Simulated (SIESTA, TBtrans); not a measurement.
**Green-function transport: 5 atomic layers of Ge(001), Ge-terminated, between Pt(100) leads (relaxed at zero bias, lead layers held)**

Aim: how much does the transmission of 5 atomic layers of Ge(001), Ge-terminated, between Pt(100) leads (relaxed at zero bias, lead layers held) hang on the level of theory, and what does each level cost? The current runs along the third cell vector; the first and last atoms are layers of the leads.

Main program and level: SIESTA 5.4.2 and TBtrans 5.4.2; PBE, numerical atomic orbitals (DZP), PseudoDojo norm-conserving files converted to PSML; other levels are named step by step, in the first sound run; inputs show where later runs differ.

## (1) Starting point

The cell holds 31 atoms: 26 Pt and 5 Ge. Its edges and angles: a = 3.970 Å, b = 3.970 Å, c = 33.192 Å, α = 90.0°, β = 90.0°, γ = 90.0°. Regions: left electrode layer, 8 atoms (8 Pt); scattering region, 15 atoms (10 Pt and 5 Ge); right electrode layer, 8 atoms (8 Pt). The structure's axis is c.

## (2) Relaxation with the leads held

The cell was put together by a script, and a conductance hangs on how the channel binds, so the channel relaxes first, in a cell of fixed length. The input lists the atoms that are held; the electrode layers are among them, since they must match the electrode run.

RELAX.fdf reads:

```
SystemLabel RELAX
NumberOfAtoms 31
NumberOfSpecies 2
%block ChemicalSpeciesLabel
  1 78 Pt
  2 32 Ge
%endblock ChemicalSpeciesLabel
LatticeConstant 1.0 Ang
%block LatticeVectors
  3.970000 0.000000 0.000000
  0.000000 3.970000 0.000000
  0.000000 0.000000 33.192035
%endblock LatticeVectors
AtomicCoordinatesFormat Ang
%block AtomicCoordinatesAndAtomicSpecies
  0.000000 0.000000 0.992500 1
  1.985000 1.985000 0.992500 1
  1.985000 0.000000 2.977500 1
  0.000000 1.985000 2.977500 1
  0.000000 0.000000 4.962500 1
  1.985000 1.985000 4.962500 1
  1.985000 0.000000 6.947500 1
  0.000000 1.985000 6.947500 1
  0.000000 0.000000 8.932500 1
  1.985000 1.985000 8.932500 1
  1.985000 0.000000 10.917500 1
  0.000000 1.985000 10.917500 1
  0.000000 0.000000 12.658010 2
  1.985000 0.000000 14.130764 2
  1.985000 1.985000 15.603517 2
  0.000000 1.985000 17.076271 2
  0.000000 0.000000 18.549025 2
  1.985000 0.000000 20.289535 1
  0.000000 1.985000 20.289535 1
  0.000000 0.000000 22.274535 1
  1.985000 1.985000 22.274535 1
  1.985000 0.000000 24.259535 1
  0.000000 1.985000 24.259535 1
  0.000000 0.000000 26.244535 1
  1.985000 1.985000 26.244535 1
  1.985000 0.000000 28.229535 1
  0.000000 1.985000 28.229535 1
  0.000000 0.000000 30.214535 1
  1.985000 1.985000 30.214535 1
  1.985000 0.000000 32.199535 1
  0.000000 1.985000 32.199535 1
%endblock AtomicCoordinatesAndAtomicSpecies
XC.Functional GGA
XC.Authors PBE
PAO.BasisSize DZP
PAO.EnergyShift 0.01 Ry
PAO.SplitNorm 0.15
Mesh.Cutoff 200 Ry
ElectronicTemperature 1200 K
Spin non-polarized
MaxSCFIterations 100
SCF.MustConverge false
SCF.DM.Tolerance 0.001
SCF.H.Tolerance 0.01 eV
SCF.Mixer.Method Pulay
SCF.Mixer.Weight 0.1
SCF.Mixer.History 8
WriteMullikenPop 1
%block kgrid.MonkhorstPack
  4 0 0 0.0
  0 4 0 0.0
  0 0 1 0.0
%endblock kgrid.MonkhorstPack
Diag.ParallelOverK true
MD.TypeOfRun Broyden
MD.Steps 14
MD.MaxForceTol 0.1 eV/Ang
MD.MaxDispl 0.15 Ang
Geometry.Must.Converge false
WriteForces true
WriteMDXmol true
%block Geometry.Constraints
  atom [1 -- 8]
  atom [24 -- 31]
%endblock Geometry.Constraints
```

Launch:

```
$ OMP_NUM_THREADS=1 mpirun -n 4 siesta RELAX.fdf > relax.out
```

What it wrote:

```text
[set-up: chosen lines alone; mixer, timer, moment and ruler lines and repeats of a warning are left out throughout]
                           *  WELCOME TO SIESTA  *
reinit: Reading from file RELAX.fdf
reinit: System Label: RELAX
Semicore shell(s) with  8 electrons included in the valence for Pt
Semicore shell(s) with 10 electrons included in the valence for Ge
%block PAO.Basis                 # Define Basis set
# WARNING: This information might be incomplete!
Pt                    5                    # Species label, number of l-shells
 n=5   0   1                         # n, l, Nzeta
   2.496
   1.000
 n=6   0   2                         # n, l, Nzeta
   6.393      4.658
   1.000      1.000
 n=5   1   1                         # n, l, Nzeta
   2.949
   1.000
 n=6   1   1                         # n, l, Nzeta
   6.393
   1.000
 n=5   2   2                         # n, l, Nzeta
   4.859      3.270
   1.000      1.000
Ge                    4                    # Species label, number of l-shells
 n=4   0   2                         # n, l, Nzeta
   5.264      3.748
   1.000      1.000
 n=4   1   2                         # n, l, Nzeta
   6.996      5.083
   1.000      1.000
 n=3   2   1                         # n, l, Nzeta
   2.782
   1.000
 n=4   2   1                         # n, l, Nzeta
   6.996
   1.000
%endblock PAO.Basis
siesta: System type = bulk
initatomlists: Number of atoms, orbitals, and projectors:     31   584   922
redata: Spin configuration                          = none
redata: Mesh Cutoff                                 =   200.0000 Ry
redata: Max. number of SCF Iter                     =      100
Total number of electrons:   538.000000
siesta: k-grid: Number of k-points = 11
  [ 1 -- 8 ]
  [ 24 -- 31 ]
                        Begin Broyden opt. move =      0
Attempting to read DM from file... Failed...
InitMesh: MESH = 36 x 36 x 288 = 373248
InitMesh: Mesh cutoff (required, used) =   200.000   208.075 Ry
[...]
iscf     Eharris(eV)        E_KS(eV)     FreeEng(eV)     dDmax    Ef(eV) dHmax(eV)
   scf:    1  -100241.468031  -103089.116934  -103090.625801  1.008065  0.184778254.004911
   scf:    2   244496.628675     5073.588437     5072.978323 39.510981 -0.043549**********
   scf:    3   -89347.577921  -102395.822338  -102396.490730 39.778903 -1.001444221.067229
   scf:    4  -102202.621769  -104024.426804  -104025.493919  0.866057 -1.112417142.469644
   scf:    5  -104130.488279  -104179.352544  -104180.695698  0.324705 -1.288287109.823819
   scf:    6  -101664.123974  -103832.975563  -103834.218924  0.389970 -1.182540181.125465
   scf:    7  -103751.373193  -103822.083362  -103823.357654  0.102170 -1.255392179.584672
   scf:    8  -104467.778056  -104272.365487  -104273.934051  0.338459 -1.702315 95.257012
   scf:    9  -103281.486976  -104198.100674  -104199.403838  0.261992 -2.193748112.221852
   scf:   10  -103201.344248  -103807.594228  -103808.848735  0.166080 -2.370691176.645842
   scf:   11  -104408.607038  -104497.934735  -104499.365769  0.259933 -2.268856 13.822807
   scf:   12  -104509.208268  -104508.331833  -104509.829575  0.064690 -2.283305  9.061936
[... 171 or more further cycles, with the geometry moves between them ...]
   scf:    6  -104471.898291  -104430.914555  -104432.365383  0.019268 -2.482238 58.303217
   scf:    7  -104537.536148  -104502.318606  -104503.800871  0.060835 -2.474451 18.517951
   scf:    8  -104509.311435  -104506.111917  -104507.599075  0.008640 -2.473141 14.226936
   scf:    9  -104512.041503  -104509.632131  -104511.119909  0.010141 -2.470963  7.389489
   scf:   10  -104511.140249  -104510.922052  -104512.409897  0.009423 -2.468392  0.842046
   scf:   11  -104510.938255  -104510.936358  -104512.424038  0.001360 -2.468143  0.068867
   scf:   12  -104510.934129  -104510.935961  -104512.423397  0.000532 -2.468048  0.211314
   scf:   13  -104510.936765  -104510.936508  -104512.424055  0.000280 -2.468024  0.088463
   scf:   14  -104510.936570  -104510.936555  -104512.424135  0.000124 -2.467990  0.056255
   scf:   15  -104510.936641  -104510.936625  -104512.424220  0.000383 -2.467867  0.016336
   scf:   16  -104510.936635  -104510.936630  -104512.424222  0.000116 -2.467856  0.014096
   scf:   17  -104510.936629  -104510.936631  -104512.424226  0.000131 -2.467848  0.007146
SCF Convergence by DM+H criterion
max |DM_out - DM_in|         :     0.0001314277
max |H_out - H_in|      (eV) :     0.0071459601
SCF cycle converged after 17 iterations
[...]
siesta: E_KS(eV) =          -104510.9366
[...]
Max    0.060493    constrained
[...]
outcoor: Relaxed atomic coordinates (Ang):
[...]
siesta: Final energy (eV):
siesta:  Band Struct. =  -16888.349528
siesta:       Kinetic =   35478.598848
siesta:       Hartree =   60616.537553
siesta:         Edftu =       0.000000
siesta:       Eso     =       0.000000
siesta:    Ext. field =       0.000000
siesta:         Exch. =  -18599.329288
siesta:         Corr. =   -1176.985843
siesta:     Bulk bias =       0.000000
siesta:   Exch.-corr. =  -19776.315131
siesta:  Ion-electron = -159569.348548
siesta:       Ion-ion =  -21260.409353
siesta:       Ekinion =       0.000000
siesta: D3 dispersion =       0.000000
siesta:         Total = -104510.936631
siesta:         Fermi =      -2.467848
siesta: Atomic forces (eV/Ang):
siesta:      1    0.000000    0.000000    0.016660
siesta:      2    0.000000    0.000000   -0.023001
siesta:      3    0.000000    0.000000   -0.018463
siesta:      4   -0.000000    0.000000    0.060072
siesta:      5   -0.000000   -0.000000   -0.024017
siesta:      6   -0.000000   -0.000000    0.100601
siesta:      7   -0.000000    0.000000   -0.294485
siesta:      8   -0.000000    0.000000   -0.514113
siesta:      9    0.000000   -0.000000    0.035736
siesta:     10    0.000000    0.000000    0.034506
siesta:     11    0.000001    0.000000    0.008436
siesta:     12    0.000000   -0.000001   -0.027700
siesta:     13   -0.000000    0.000002    0.009410
siesta:     14   -0.000000   -0.000000   -0.011055
siesta:     15    0.000001    0.000001    0.001214
siesta:     16   -0.000002   -0.000000    0.020294
siesta:     17   -0.000000    0.000001    0.043524
siesta:     18   -0.000000    0.000000    0.060493
siesta:     19   -0.000000   -0.000000    0.026550
siesta:     20   -0.000001   -0.000000    0.020424
siesta:     21    0.000001    0.000001    0.034271
siesta:     22   -0.000000   -0.000001    0.004182
siesta:     23   -0.000000   -0.000000    0.012430
siesta:     24    0.000000    0.000000    0.300451
siesta:     25    0.000000    0.000000    0.175778
siesta:     26   -0.000000   -0.000000   -0.065265
siesta:     27   -0.000000   -0.000000    0.016787
siesta:     28    0.000000    0.000000   -0.024843
siesta:     29   -0.000000    0.000000    0.013840
siesta:     30    0.000000    0.000000    0.022172
siesta:     31   -0.000000    0.000000   -0.004214
siesta: ----------------------------------------
siesta:    Tot   -0.000000    0.000003    0.010674
[...]
WARNING: BASIS_ENTHALPY and BASIS_HARRIS_ENTHALPY files are deprecated. They will be removed in future releases.
[...]
Mulliken Atomic Populations:
Atom #   charge [q] valence [e]  Species
     1    -0.000326   18.000326  Pt
     2     0.000015   17.999985  Pt
     3     0.000900   17.999100  Pt
     4    -0.000200   18.000200  Pt
     5     0.003581   17.996419  Pt
     6     0.001482   17.998518  Pt
     7    -0.009364   18.009364  Pt
     8    -0.005952   18.005952  Pt
     9    -0.026668   18.026668  Pt
    10    -0.127144   18.127144  Pt
    11     0.211900   17.788100  Pt
    12     0.388305   17.611695  Pt
    13    -0.528953   14.528953  Ge
    14     0.098065   13.901935  Ge
    15    -0.010861   14.010861  Ge
    16     0.097607   13.902393  Ge
    17    -0.528133   14.528133  Ge
    18     0.386062   17.613938  Pt
    19     0.209601   17.790399  Pt
    20    -0.022191   18.022191  Pt
    21    -0.122251   18.122251  Pt
    22    -0.006888   18.006888  Pt
    23    -0.011120   18.011120  Pt
    24    -0.000528   18.000528  Pt
    25    -0.002343   18.002343  Pt
    26     0.002072   17.997928  Pt
    27     0.003305   17.996695  Pt
    28    -0.000191   18.000191  Pt
    29     0.000139   17.999861  Pt
    30     0.000061   17.999939  Pt
    31     0.000020   17.999980  Pt
--------------------
 Total     0.000000
[...]
Job completed
Job completed
```

Wall time 18 min (4 MPI ranks of Arm Neoverse N1, shared host); peak memory 1.2 GiB.

Step by step:

```
step  energy less that of the first step (eV)
   1                                   0.0000
   2                                  -0.1583
   3                                  -0.3327
   4                                  -0.3508
   5                                  -0.3581
   6                                  -0.3754
   7                                  -0.3785
   8                                  -0.3887
   9                                  -0.4011
```

The atoms that moved most (Å):

```
atom     dx     dy      dz  length
Ge17  0.000  0.000   0.201   0.201
Ge13  0.000  0.000  -0.195   0.195
Pt19  0.000  0.000   0.095   0.095
Pt11  0.000  0.000  -0.081   0.081
Pt21  0.000  0.000   0.069   0.069
Pt20  0.000  0.000   0.057   0.057
Pt10  0.000  0.000  -0.049   0.049
Pt22  0.000  0.000   0.045   0.045
```

The relaxed structure:

```cif
data_structure
_symmetry_space_group_name_H-M 'P 1'
_symmetry_Int_Tables_number 1
_cell_length_a 3.9700
_cell_length_b 3.9700
_cell_length_c 33.1920
_cell_angle_alpha 90.000
_cell_angle_beta 90.000
_cell_angle_gamma 90.000
_cell_volume 523.14
loop_
_atom_site_label
_atom_site_type_symbol
_atom_site_fract_x
_atom_site_fract_y
_atom_site_fract_z
_atom_site_occupancy
Pt1 Pt 0.00000 0.00000 0.02990 1
Pt2 Pt 0.50000 0.50000 0.02990 1
Pt3 Pt 0.50000 0.00000 0.08971 1
Pt4 Pt 0.00000 0.50000 0.08971 1
Pt5 Pt 0.00000 0.00000 0.14951 1
Pt6 Pt 0.50000 0.50000 0.14951 1
Pt7 Pt 0.50000 0.00000 0.20931 1
Pt8 Pt 0.00000 0.50000 0.20931 1
Pt9 Pt 0.00000 0.00000 0.26804 1
Pt10 Pt 0.50000 0.50000 0.26763 1
Pt11 Pt 0.50000 0.00000 0.32647 1
Pt12 Pt 0.00000 0.50000 0.32937 1
Ge13 Ge 0.00000 0.00000 0.37549 1
Ge14 Ge 0.50000 0.00000 0.42551 1
Ge15 Ge 0.50000 0.50000 0.47014 1
Ge16 Ge 0.00000 0.50000 0.51478 1
Ge17 Ge 0.00000 0.00000 0.56489 1
Pt18 Pt 0.50000 0.00000 0.61116 1
Pt19 Pt 0.00000 0.50000 0.61414 1
Pt20 Pt 0.00000 0.00000 0.67279 1
Pt21 Pt 0.50000 0.50000 0.67316 1
Pt22 Pt 0.50000 0.00000 0.73225 1
Pt23 Pt 0.00000 0.50000 0.73167 1
Pt24 Pt 0.00000 0.00000 0.79069 1
Pt25 Pt 0.50000 0.50000 0.79069 1
Pt26 Pt 0.50000 0.00000 0.85049 1
Pt27 Pt 0.00000 0.50000 0.85049 1
Pt28 Pt 0.00000 0.00000 0.91029 1
Pt29 Pt 0.50000 0.50000 0.91029 1
Pt30 Pt 0.50000 0.00000 0.97010 1
Pt31 Pt 0.00000 0.50000 0.97010 1
```

Numbers from this step:

| Property | Result |
| --- | --- |
| free energy | -104512.4242 eV |
| Fermi energy | -2.468 eV |
| orbitals | 584 |
| largest force component on a free atom | 0.06049 eV/Å |
| geometry steps | 10 |

The path lists 9 of the run's 10 geometries; the energy of the last one is missing from the table. From the first geometry to the last the energy changes by -0.408 eV.

## (3) Bulk run of the lead

This step: PBE, numerical atomic orbitals (DZP), PseudoDojo norm-conserving files converted to PSML; periodic bulk run (SIESTA 5.4.2).

System of this step: principal layer of the lead. The cell holds 8 atoms: 8 Pt. Its edges and angles: a = 3.970 Å, b = 3.970 Å, c = 7.940 Å, α = 90.0°, β = 90.0°, γ = 90.0°. The structure's axis is c.

First the electrode alone: a periodic run of one principal layer, saved for the self-energies. Its Fermi level is the reference for all that follows.

ELEC.fdf reads:

```
SystemLabel ELEC
NumberOfAtoms 8
NumberOfSpecies 2
%block ChemicalSpeciesLabel
  1 78 Pt
  2 32 Ge
%endblock ChemicalSpeciesLabel
LatticeConstant 1.0 Ang
%block LatticeVectors
  3.970000 0.000000 0.000000
  0.000000 3.970000 0.000000
  0.000000 0.000000 7.940000
%endblock LatticeVectors
AtomicCoordinatesFormat Ang
%block AtomicCoordinatesAndAtomicSpecies
  0.000000 0.000000 0.992500 1
  1.985000 1.985000 0.992500 1
  1.985000 0.000000 2.977500 1
  0.000000 1.985000 2.977500 1
  0.000000 0.000000 4.962500 1
  1.985000 1.985000 4.962500 1
  1.985000 0.000000 6.947500 1
  0.000000 1.985000 6.947500 1
%endblock AtomicCoordinatesAndAtomicSpecies
XC.Functional GGA
XC.Authors PBE
PAO.BasisSize DZP
PAO.EnergyShift 0.01 Ry
PAO.SplitNorm 0.15
Mesh.Cutoff 300 Ry
ElectronicTemperature 300 K
Spin non-polarized
MaxSCFIterations 200
SCF.MustConverge true
SCF.DM.Tolerance 0.0001
SCF.H.Tolerance 0.001 eV
SCF.Mixer.Method Pulay
SCF.Mixer.Weight 0.05
SCF.Mixer.History 10
WriteMullikenPop 1
%block kgrid.MonkhorstPack
  8 0 0 0.0
  0 8 0 0.0
  0 0 12 0.0
%endblock kgrid.MonkhorstPack
Diag.ParallelOverK true
TS.HS.Save true
TS.DE.Save true
```

Launch:

```
$ OMP_NUM_THREADS=1 mpirun -n 4 siesta ELEC.fdf > periodic.lead.out
```

What it wrote:

```text
[set-up: chosen lines alone; mixer, timer, moment and ruler lines and repeats of a warning are left out throughout]
                           *  WELCOME TO SIESTA  *
reinit: Reading from file ELEC.fdf
reinit: System Label: ELEC
Semicore shell(s) with  8 electrons included in the valence for Pt
Semicore shell(s) with 10 electrons included in the valence for Ge
%block PAO.Basis                 # Define Basis set
# WARNING: This information might be incomplete!
Pt                    5                    # Species label, number of l-shells
 n=5   0   1                         # n, l, Nzeta
   2.496
   1.000
 n=6   0   2                         # n, l, Nzeta
   6.393      4.658
   1.000      1.000
 n=5   1   1                         # n, l, Nzeta
   2.949
   1.000
 n=6   1   1                         # n, l, Nzeta
   6.393
   1.000
 n=5   2   2                         # n, l, Nzeta
   4.859      3.270
   1.000      1.000
Ge                    4                    # Species label, number of l-shells
 n=4   0   2                         # n, l, Nzeta
   5.264      3.748
   1.000      1.000
 n=4   1   2                         # n, l, Nzeta
   6.996      5.083
   1.000      1.000
 n=3   2   1                         # n, l, Nzeta
   2.782
   1.000
 n=4   2   1                         # n, l, Nzeta
   6.996
   1.000
%endblock PAO.Basis
siesta: System type = bulk
initatomlists: Number of atoms, orbitals, and projectors:      8   152   256
redata: Spin configuration                          = none
redata: Mesh Cutoff                                 =   300.0000 Ry
redata: Max. number of SCF Iter                     =      200
Total number of electrons:   144.000000
siesta: k-grid: Number of k-points = 424
Attempting to read DM from file... Failed...
InitMesh: MESH = 48 x 48 x 90 = 207360
InitMesh: Mesh cutoff (required, used) =   300.000   355.096 Ry
[...]
iscf     Eharris(eV)        E_KS(eV)     FreeEng(eV)     dDmax    Ef(eV) dHmax(eV)
   scf:    1   -28371.127373   -28402.120645   -28402.149347  1.024533  0.466691  9.488851
   scf:    2   -28409.007988   -28405.614736   -28405.644278  0.077536  0.211273  8.510720
   scf:    3   -28426.274392   -28419.865586   -28419.902505  0.588561 -2.044163  0.101860
   scf:    4   -28419.871325   -28419.872344   -28419.909075  0.014690 -1.982768  0.155258
   scf:    5   -28419.874592   -28419.873744   -28419.911260  0.011533 -2.054573  0.011317
   scf:    6   -28419.873745   -28419.873745   -28419.911264  0.000118 -2.055221  0.009503
   scf:    7   -28419.873738   -28419.873744   -28419.911273  0.000676 -2.060501  0.000355
mix: Pulay -- inversion failed, > SVD [rank/size] 3 / 6
   scf:    8   -28419.873744   -28419.873744   -28419.911273  0.000019 -2.060435  0.000077
SCF Convergence by DM+H criterion
max |DM_out - DM_in|         :     0.0000192685
max |H_out - H_in|      (eV) :     0.0000774598
SCF cycle converged after 8 iterations
[...]
siesta: E_KS(eV) =           -28419.8737
[...]
Max    0.005025    constrained
[...]
siesta: Final energy (eV):
siesta:  Band Struct. =   -4672.665857
siesta:       Kinetic =    8100.713363
siesta:       Hartree =    4254.473955
siesta:         Edftu =       0.000000
siesta:       Eso     =       0.000000
siesta:    Ext. field =       0.000000
siesta:         Exch. =   -4855.865259
siesta:         Corr. =    -313.940213
siesta:     Bulk bias =       0.000000
siesta:   Exch.-corr. =   -5169.805471
siesta:  Ion-electron =  -17576.542011
siesta:       Ion-ion =  -18028.713579
siesta:       Ekinion =       0.000000
siesta: D3 dispersion =       0.000000
siesta:         Total =  -28419.873744
siesta:         Fermi =      -2.060435
[...]
WARNING: BASIS_ENTHALPY and BASIS_HARRIS_ENTHALPY files are deprecated. They will be removed in future releases.
[...]
Mulliken Atomic Populations:
Atom #   charge [q] valence [e]  Species
     1     0.000000   18.000000  Pt
     2    -0.000000   18.000000  Pt
     3     0.000000   18.000000  Pt
     4    -0.000000   18.000000  Pt
     5     0.000000   18.000000  Pt
     6    -0.000000   18.000000  Pt
     7     0.000000   18.000000  Pt
     8    -0.000000   18.000000  Pt
--------------------
 Total     0.000000
[...]
Job completed
Job completed
```

Run time: 41 s. Hardware: 4 MPI ranks; peak memory 0.79 GiB.

This step gave:

```yaml
free_energy: -28419.9113 eV
fermi_energy: -2.060 eV
orbitals: 152
largest_coupling_past_the_next_principal_layer: 0 eV
```

SIESTA lists orbital radii in bohr. The longest on the lead's atoms, 6.39 bohr, is 3.38 Å, so two such orbitals overlap up to 6.77 Å; the nearest atoms of layers two apart are 10.12 Å apart. The projectors of the pseudopotentials let the Hamiltonian reach a little farther than the overlap.

A principal layer may touch only the next one. The stored Hamiltonian has no element past the next layer.

(Part 1 of 3 ends here.)

[Logs are printed without paths, hosts, clocks, repeated set-up lines and the standing remarks that a program may print on its own settings, such as how far it seeks lower states.]

[Hosts, paths, dates, database ids (printed as entryN), source tags and the programs' standing remarks are cut or masked in the printed files.]

[The hand estimate by Mott's formula is printed only where it lies within 25 % of the full integral.]
